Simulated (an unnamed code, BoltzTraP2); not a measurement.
**Band extrema and thermoelectric coefficients of ZrC (invented, zincblende type)**

Wanted: the gap, valleys, effective masses and constant-relaxation-time transport of ZrC (invented, zincblende type).

Method: DFT PBE, scalar-relativistic, plane waves, PAW, in the unnamed code.

This is a report of a sequence of runs, with most program output left out.

## (1) Set-up

It takes space group F-43m (No. 216, cubic). The conventional cell has a = 5.681 Å, b = 5.681 Å, c = 5.681 Å, α = 90.00°, β = 90.00°, γ = 90.00°. Nearest to Zr lie 4 C at 2.46 Å. Nearest to C lie 4 Zr at 2.46 Å. Farther neighbours are not listed.

## (2) A first look on a coarse mesh

A cheap first run: it tells metal from semiconductor and sets the mesh and the occupations of what follows.

Contents of input.yaml:

```yaml
crystal:
  lattice:
    - [0.0, 2.84056, 2.84056]
    - [2.84056, 0.0, 2.84056]
    - [2.84056, 2.84056, 0.0]
  atoms:
    - { symbol: Zr, position: [0.0, 0.0, 0.0] }
    - { symbol: C, position: [0.75, 0.75, 0.75] }
kpoints:
  mp_grid: { grid: [6, 6, 6] }
hamiltonian:
  xc: pbe
scf:
  occupations: { method: gaussian, width: 0.1 }
output:
  forces: true
  stress: true
  eigenvalues: true
```

On the command line:

```sh
$ dft run input.yaml --threads 2 --pin off --max-ram 5120MiB --backend cpu --events-out ev --progress --plain --runs-dir out
```

Wall time 0.52 s (2 threads of Arm Neoverse V2, shared host); peak memory 0.28 GiB.

This step gave:

| Property | Result |
| --- | --- |
| free energy | -4433.9207 eV |
| pressure | -25.51 GPa |
| energy per atom | -2216.9604 eV |
| volume per atom | 22.92 Å³ |
| VBM k | 0.1667, -0.5, -0.3333 |
| CBM k | 0.1667, -0.5, -0.3333 |
| gap on the ground-state mesh | 0.5875 eV |
| direct gap on the ground-state mesh | 0.5875 eV |

The cell starts stretched (-25.5 GPa), and the mesh shows a gap of 0.59 eV.

## (3) Rough relaxation

The start is far from rest, so a rough relaxation on the coarse mesh comes first.

Changes to input.yaml since step 2:

```diff
@@ -18 +18,6 @@
   eigenvalues: true
+relax:
+  adjacent_minimum: "off"
+  f_tol: 0.05
+  max_steps: 80
+  cell: { stress_tol: 0.5 }
```

It took 3.4 s on 2 threads; peak memory 0.29 GiB.

Step by step:

| step | energy less that of the first step (eV) | largest force component (eV/Å) | pressure (GPa) | volume (Å³) |
| --- | --- | --- | --- | --- |
| 1 | 0.0000 | 0.0000 | -25.51 | 45.84 |
| 2 | -0.9087 | 0.0000 | -18.66 | 39.46 |
| 3 | -1.3440 | 0.0000 | -3.13 | 33.70 |
| 4 | -1.3517 | 0.0000 | 0.96 | 32.73 |
| 5 | -1.3521 | 0.0000 | 0.01 | 32.95 |
| 6* | -1.3491 | 0.0000 | -0.14 | 32.95 |

Relaxation steps marked * repeat the geometry before them on a plane-wave basis chosen anew for their cell, so energy and pressure can jump there.

The run keeps the 24 symmetry operations that it works with, so distortions that break them were not tested.

| conventional cell, symmetrised | before | after | change |
| --- | --- | --- | --- |
| a (Å) | 5.681 | 5.089 | -10.4 % |
| b (Å) | 5.681 | 5.089 | -10.4 % |
| c (Å) | 5.681 | 5.089 | -10.4 % |
| volume (Å³/atom) | 22.92 | 16.47 | -28.1 % |

The relaxed structure:

```
Zr C
1.0
     0.00000    2.54445    2.54445
     2.54445    0.00000    2.54445
     2.54445    2.54445    0.00000
Zr C
1 1
Cartesian
  0.0000 0.0000 0.0000
  3.8167 3.8167 3.8167
```

This step gave:

| Property | Result |
| --- | --- |
| free energy | -4435.2699 eV |
| pressure | -0.1375 GPa |
| energy per atom | -2217.6349 eV |
| volume per atom | 16.47 Å³ |
| VBM k | 0, -0.5, -0.5 |
| gap on the ground-state mesh | 0.5429 eV |
| direct gap on the ground-state mesh | 0.5803 eV |

The relaxation ends with a pressure of -0.14 GPa.

## (4) Relaxing the structure

Gaps and masses hang on the geometry, which is therefore relaxed at this level first.

Contents of input.yaml:

```yaml
crystal:
  lattice:
    - [0.0, 2.544449407, 2.544449407]
    - [2.544449407, 0.0, 2.544449407]
    - [2.544449407, 2.544449407, 0.0]
  atoms:
    - { symbol: Zr, position: [0.0, 0.0, 0.0] }
    - { symbol: C, position: [0.75, 0.75, 0.75] }
kpoints:
  mp_grid: { grid: [12, 12, 12] }
hamiltonian:
  xc: pbe
scf:
  occupations: { method: gaussian, width: 0.02 }
output:
  forces: true
  stress: true
  eigenvalues: true
  write_density: true
  write_potential: true
  elf: true
  volumetric_format: npy
relax:
  adjacent_minimum: "off"
  f_tol: 0.005
  max_steps: 80
  cell: { stress_tol: 0.05 }
```

It took 6 s on 2 threads; peak memory 0.34 GiB; 12 s of CPU time.

Little changed from the start: no atom moved by 0.005 Å and no cell edge by 0.1 %.

Numbers from this step:

* free energy: -4435.2600 eV
* pressure: 0.001235 GPa
* energy per atom: -2217.6300 eV
* volume per atom: 16.49 Å³
* CBM k: 0, 0.4167, -0.4167
* gap on the ground-state mesh: 0.4901 eV
* direct gap on the ground-state mesh: 0.5686 eV

ELF in the ac plane of a cell with a along [110], b along [-110] and c along [001] of the cube at fractional y = 0.500, with atoms of Zr and C within 0.2 Å of it. It is the smooth field of the valence electrons, not physical close to the nuclei.

Values, 8 rows by 16 columns, each cell a mean:
```
0.76 0.70 0.47 0.16 0.11 0.35 0.64 0.75 0.76 0.70 0.47 0.16 0.11 0.35 0.64 0.75
0.41 0.75 0.63 0.19 0.11 0.47 0.77 0.54 0.41 0.75 0.63 0.19 0.11 0.47 0.77 0.54
0.57 0.70 0.42 0.41 0.46 0.37 0.62 0.65 0.57 0.70 0.42 0.41 0.46 0.37 0.62 0.65
0.67 0.37 0.57 0.60 0.48 0.68 0.35 0.58 0.67 0.37 0.57 0.60 0.48 0.68 0.35 0.58
0.22 0.15 0.61 0.72 0.64 0.74 0.26 0.16 0.22 0.15 0.61 0.72 0.64 0.74 0.26 0.16
0.11 0.08 0.14 0.27 0.29 0.20 0.09 0.10 0.11 0.08 0.14 0.27 0.29 0.20 0.09 0.10
0.12 0.12 0.11 0.09 0.09 0.10 0.12 0.12 0.12 0.12 0.11 0.09 0.09 0.10 0.12 0.12
0.36 0.27 0.15 0.09 0.08 0.12 0.22 0.34 0.36 0.27 0.15 0.09 0.08 0.12 0.22 0.34
```
Columns run along a (7.2 Å), rows up along c (5.1 Å), edges of the conventional cell, whose origin can differ from the input's. Atoms in or near the plane, at fractional coordinates: Zr at (0.75, 0.50), Zr at (0.25, 0.50), C at (0.50, 0.75), C at (0.00, 0.75).

Valence density in the ac plane of a cell with a along [110], b along [-110] and c along [001] of the cube at fractional y = 0.500, with atoms of Zr and C within 0.2 Å of it. It is the smooth field of the valence electrons, not physical close to the nuclei.

Values in e/Å³, 8 rows by 16 columns, each cell a mean:
```
0.6 0.4 0.2 0.1 0.1 0.1 0.3 0.5 0.6 0.4 0.2 0.1 0.1 0.1 0.3 0.5
1.6 1.0 0.3 0.1 0.1 0.2 0.7 1.5 1.6 1.0 0.3 0.1 0.1 0.2 0.7 1.5
1.4 0.9 0.6 1.0 1.2 0.7 0.7 1.3 1.4 0.9 0.6 1.0 1.2 0.7 0.7 1.3
0.4 0.4 1.6 3.6 3.6 2.5 0.6 0.4 0.4 0.4 1.6 3.6 3.6 2.5 0.6 0.4
0.1 0.2 1.3 3.3 3.5 2.1 0.4 0.1 0.1 0.2 1.3 3.3 3.5 2.1 0.4 0.1
0.1 0.1 0.2 0.5 0.6 0.3 0.1 0.1 0.1 0.1 0.2 0.5 0.6 0.3 0.1 0.1
0.1 0.1 0.1 0.1 0.1 0.1 0.1 0.1 0.1 0.1 0.1 0.1 0.1 0.1 0.1 0.1
0.1 0.1 0.1 0.1 0.1 0.1 0.1 0.1 0.1 0.1 0.1 0.1 0.1 0.1 0.1 0.1
```
Columns run along a (7.2 Å), rows up along c (5.1 Å), edges of the conventional cell, whose origin can differ from the input's. Atoms in or near the plane, at fractional coordinates: Zr at (0.75, 0.50), Zr at (0.25, 0.50), C at (0.50, 0.75), C at (0.00, 0.75).

Electrostatic potential energy in the ac plane of a cell with a along [110], b along [-110] and c along [001] of the cube at fractional y = 0.500, with atoms of Zr and C within 0.2 Å of it. With pseudopotentials it is smooth inside the atoms' cores, unlike the true potential.

Values in eV, 8 rows by 16 columns, each cell a mean:
```
  7  12  15  15  15  15  13   8   7  12  15  15  15  15  13   8
-47  -6  12  11  11  12   5 -35 -47  -6  12  11  11  12   5 -35
-32  -3   2 -11 -15  -2   3 -22 -32  -3   2 -11 -15  -2   3 -22
 10   6 -20 -56 -61 -35   0  10  10   6 -20 -56 -61 -35   0  10
 12   6 -14 -47 -53 -27   2  11  12   6 -14 -47 -53 -27   2  11
 13  11   6  -1  -3   4  10  12  13  11   6  -1  -3   4  10  12
 13  13  13  13  13  13  13  13  13  13  13  13  13  13  13  13
 13  13  14  15  15  15  14  13  13  13  14  15  15  15  14  13
```
Columns run along a (7.2 Å; values clipped at the 3rd and 97th percentile), rows up along c (5.1 Å), edges of the conventional cell, whose origin can differ from the input's. Atoms in or near the plane, at fractional coordinates: Zr at (0.75, 0.50), Zr at (0.25, 0.50), C at (0.50, 0.75), C at (0.00, 0.75).

## (5) Tight relaxation

The runs that follow take small differences, which need a base closer to rest than an ordinary relaxation gives.

Contents of input.yaml:

```yaml
crystal:
  lattice:
    - [0.0, 2.5452753971, 2.5452753971]
    - [2.5452753971, 0.0, 2.5452753971]
    - [2.5452753971, 2.5452753971, 0.0]
  atoms:
    - { symbol: Zr, position: [0.0, 0.0, 0.0] }
    - { symbol: C, position: [0.75, 0.75, 0.75] }
kpoints:
  mp_grid: { grid: [12, 12, 12] }
hamiltonian:
  xc: pbe
scf:
  occupations: { method: fixed }
output:
  forces: true
  stress: true
  eigenvalues: true
relax:
  adjacent_minimum: "off"
  f_tol: 0.001
  max_steps: 60
  cell: { stress_tol: 0.01 }
```

The job ended after 3.1 s (2 threads; peak memory 0.33 GiB).

Little changed from the start: no atom moved by 0.005 Å and no cell edge by 0.1 %.

Numbers from this step:

```
pressure : 0.001236 GPa
```

## (6) Band mesh and path

Transport needs the bands over the whole zone. They are solved at fixed density on 22×22×22 points, with empty bands.

input.yaml, the sections that differ from step 5:

```yaml
kpoints:
  mp_grid: { grid: [12, 12, 12] }
  band_path:
    path:
      - [[0.0, 0.0, 0.0], [-0.5, -0.5, 0.0], [-0.375, -0.375, 0.25]]
      - [[-0.375, 0.0, 0.375], [0.0, 0.0, 0.0], [0.0, 0.0, 0.5], [-0.5, -0.25, 0.25], [-0.5, -0.5, 0.0]]
    npoints: 8
scf:
  occupations: { method: gaussian, width: 0.01 }
  n_extra_bands: 8
output:
  eigenvalues: true
  boltztrap: { nscf_kmesh: [22, 22, 22] }
checkpoint:
  read: start.run
  write: ck
  compress: false
  write_wavefunctions: false
  write_every: 100000
# crystal, hamiltonian: as in step 5
# relax: removed
```

It took 6.4 s on 2 threads; peak memory 0.33 GiB.

The electronic bands at the labelled points (eV, zero at the Fermi level of the run; v1 is the highest filled band, c1 the lowest empty one):

| point | v3 | v2 | v1 | c1 | c2 | c3 | c4 |
| --- | --- | --- | --- | --- | --- | --- | --- |
| Γ | -2.53 | -2.53 | -2.53 | 2.81 | 2.81 | 3.10 | 8.13 |
| halfway | -3.55 | -1.66 | -1.66 | 1.02 | 3.44 | 5.74 | 7.33 |
| X | -3.89 | -0.24 | -0.24 | 0.39 | 4.20 | 4.36 | 4.92 |
| halfway | -3.69 | -0.41 | -0.34 | 0.30 | 3.82 | 3.83 | 5.39 |
| U | -3.22 | -0.85 | -0.79 | 0.36 | 3.21 | 3.96 | 6.21 |
| jump to K | -3.22 | -0.85 | -0.79 | 0.36 | 3.21 | 3.96 | 6.21 |
| halfway | -3.04 | -2.09 | -1.96 | 2.00 | 3.18 | 4.57 | 7.06 |
| Γ | -2.53 | -2.53 | -2.53 | 2.81 | 2.81 | 3.10 | 8.13 |
| halfway | -3.01 | -2.15 | -2.15 | 2.57 | 2.57 | 4.64 | 7.48 |
| L | -2.56 | -1.93 | -1.93 | 3.43 | 3.49 | 3.49 | 6.32 |
| halfway | -2.55 | -2.14 | -1.22 | 1.64 | 3.15 | 3.83 | 6.57 |
| W | -2.86 | -1.60 | -0.30 | 0.26 | 2.77 | 4.32 | 5.52 |
| halfway | -3.51 | -0.77 | -0.27 | 0.32 | 3.19 | 4.28 | 5.21 |
| X | -3.89 | -0.24 | -0.24 | 0.39 | 4.20 | 4.36 | 4.92 |

On this path the gap is indirect, 0.48 eV, with the valence top at X and the conduction bottom between X and U. The least direct gap is 0.57 eV.

## (7) Search between mesh points

An extremum need not lie on a mesh point. Small steps around each candidate give slope and curvature, and a Newton step moves towards the true extremum.

input.yaml, the sections that differ from step 6:

```yaml
kpoints:
  mp_grid: { grid: [12, 12, 12] }
output:
  eigenvalues: true
  eigenstates:
    kpoints:
      - [0.0, 0.409090909, -0.409090909]
      - [0.0, 0.428773305, -0.389408514]
      - [0.019682396, 0.409090909, -0.389408514]
      - [0.019682396, 0.428773305, -0.409090909]
      - [0.013917555, 0.423008464, -0.381255798]
      - [-0.013917555, 0.423008464, -0.409090909]
      - [0.013917555, 0.43692602, -0.395173354]
      - [-0.013917555, 0.409090909, -0.395173354]
      [... 49 more points cut here ...]
# crystal, hamiltonian, scf, checkpoint: as in step 6
```

Wall time 2.5 s (2 threads); peak memory 0.32 GiB; 4.8 s of CPU time.

## (8) Locating the extrema

input.yaml, the sections that differ from step 7:

```yaml
output:
  eigenvalues: true
  eigenstates:
    kpoints:
      - [0.0, 0.407376762, -0.407376762]
      - [0.0, 0.413937561, -0.400815964]
      - [0.006560799, 0.407376762, -0.400815964]
      - [0.006560799, 0.413937561, -0.407376762]
      - [0.004639185, 0.412015947, -0.398098392]
      - [-0.004639185, 0.412015947, -0.407376762]
      - [0.004639185, 0.416655132, -0.402737577]
      - [-0.004639185, 0.407376762, -0.402737577]
      [... 49 more points cut here ...]
# crystal, kpoints, hamiltonian, scf, checkpoint: as in step 7
```

It took 2.5 s on 2 threads; peak memory 0.32 GiB; 4.8 s of CPU time.

## (9) Curvature at the band edges

Central differences along 13 directions give the curvature at each extremum. Two step lengths are used, which the caption names.

input.yaml, the sections that differ from step 8:

```yaml
output:
  eigenvalues: true
  eigenstates:
    kpoints:
      - [0.0, 0.407019189, -0.407019189]
      - [0.0, 0.410259934, -0.403778444]
      - [0.003240745, 0.407019189, -0.403778444]
      - [0.003240745, 0.410259934, -0.407019189]
      - [0.002291553, 0.409310742, -0.402436083]
      - [-0.002291553, 0.409310742, -0.407019189]
      - [0.002291553, 0.411602295, -0.404727636]
      - [-0.002291553, 0.407019189, -0.404727636]
      [... 204 more points cut here ...]
# crystal, kpoints, hamiltonian, scf, checkpoint: as in step 8
```

Elapsed: 4.6 s, on 2 threads; peak memory 0.32 GiB.

This step gave:

| Quantity | Value |
| --- | --- |
| gap | 0.4806 eV |
| least direct gap at the extrema | 0.5627 eV |

Principal masses from central differences at 0.008 and 0.03 1/Å; none where several bands meet, where no mass tensor could be fitted or where the gap at the point is too small for a parabola; further search points (duplicates, points on the flank of a listed extremum, points without a mass tensor) are left out. Band extrema:

| band | point | k1 | k2 | k3 | valleys in the zone | degeneracy | E - E_VBM (eV) | direct gap there (eV) | m1 (m_e) | m2 (m_e) | m3 (m_e) | DOS mass of one valley (m_e) | conductivity mass (m_e) | non-parabolicity (1/eV) |
| --- | --- | --- | --- | --- | --- | --- | --- | --- | --- | --- | --- | --- | --- | --- |
| conduction | (0.09,-0.56,-0.35) | 0.0888 | 0.4418 | -0.353 | 24 | 1 | 0.4806 | 0.5627 | 0.2 | 0.365 | 11.4 | 0.94 | 0.383 | - |
| conduction | Γ-X 0.83 | 0 | 0.4169 | 0.4169 | 6 | 1 | 0.6071 | 0.8614 | 0.473 | 0.473 | 1.78 | 0.735 | 0.626 | - |
| valence | X | 0 | -0.5 | -0.5 | 3 | 2 | 0 | 0.6352 | - | - | - | - | - | - |

Cartesian directions of the cell. Directional masses, by row:

| band | point | branch from the edge | offset from the edge (eV) | m along 100 (m_e) | m along 010 (m_e) | m along 001 (m_e) | m along 110 (m_e) | m along 101 (m_e) | m along 011 (m_e) | m along 111 (m_e) |
| --- | --- | --- | --- | --- | --- | --- | --- | --- | --- | --- |
| conduction | (0.09,-0.56,-0.35) | 1 | 0 | 0.2 | 2.2 | 0.421 | 0.366 | 0.271 | 2.03 | 0.498 |
| conduction | Γ-X 0.83 | 1 | 0 | 1.72 | 0.472 | 0.472 | 0.75 | 0.75 | 0.472 | 0.63 |
| valence | X | 1 | 0 | 0.574 | 18 | 18 | 1.12 | 1.12 | 1.58 | 0.984 |
| valence | X | 2 | 0 | 0.574 | 0.65 | 0.65 | 0.609 | 0.609 | 1.04 | 0.821 |

The refined gap is 0.481 eV, 9 meV under the value on the ground-state mesh, which misses an extremum.

[end of part 1 of 2]

[Launcher and loader lines and one remark on files are left out of these logs.]

[Logs are printed without paths, hosts, clocks, repeated set-up lines and the standing remarks that a program may print on its own settings, such as how far it seeks lower states.]

[Hosts, paths, dates, database ids (printed as entryN), source tags and the programs' standing remarks are cut or masked in the printed files.]
